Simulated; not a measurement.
Records of electronic-structure calculations.

### The perfect Pd wire along [110], 4 atoms a period

The cell holds 4 atoms: 4 Pd. Its edges and angles: a = 10.740 Å, b = 9.586 Å, c = 2.604 Å, α = 90.0°, β = 90.0°, γ = 90.0°. Vacuum lies along a and b. The structure's axis is c.

```xyz
4
Lattice="10.7400 0.0000 0.0000 0.0000 9.5860 0.0000 0.0000 0.0000 2.6041" Properties=species:S:1:pos:R:3
Pd    3.4050    4.7930    0.0000
Pd    7.3350    4.7930    0.0000
Pd    5.3700    3.4169    1.3020
Pd    5.3700    6.1691    1.3020
```

```
method                                                      : DFT PBE, plane waves, PAW; relaxation of a wire's period; PAW set soft_1 (and 1 further level or step)
program                                                     : unnamed code
settings of one run                                         : cutoff 420 eV, 1×1×29 k-mesh, Fermi-Dirac occupations, smearing width 0.05 eV, PAW set soft 1
cost                                                        : 2 runs, 46 s in all on 4 threads of Arm Neoverse N1, shared host (the runs of this entry)
notes                                                       : Values taken over the cell’s volume include its vacuum.
cell length, PBE                                            : 2.604 Å
ballistic conductance by band crossings, a lower bound, PBE : 5 G₀
```

Under PBE the cell's length is 2.60 Å, and the bands cross the Fermi level 5 times between Γ and Z, which gives a perfect wire at least 5 G₀ (opposite crossings within one step of the path cancel in such a count). No spin was allowed, though thin wires with open d shells can turn magnetic.

[Logs are printed without paths, hosts, clocks, repeated set-up lines and the standing remarks that a program may print on its own settings, such as how far it seeks lower states.]

[Hosts, paths, dates, database ids (printed as entryN), source tags and the programs' standing remarks are cut or masked in the printed files.]
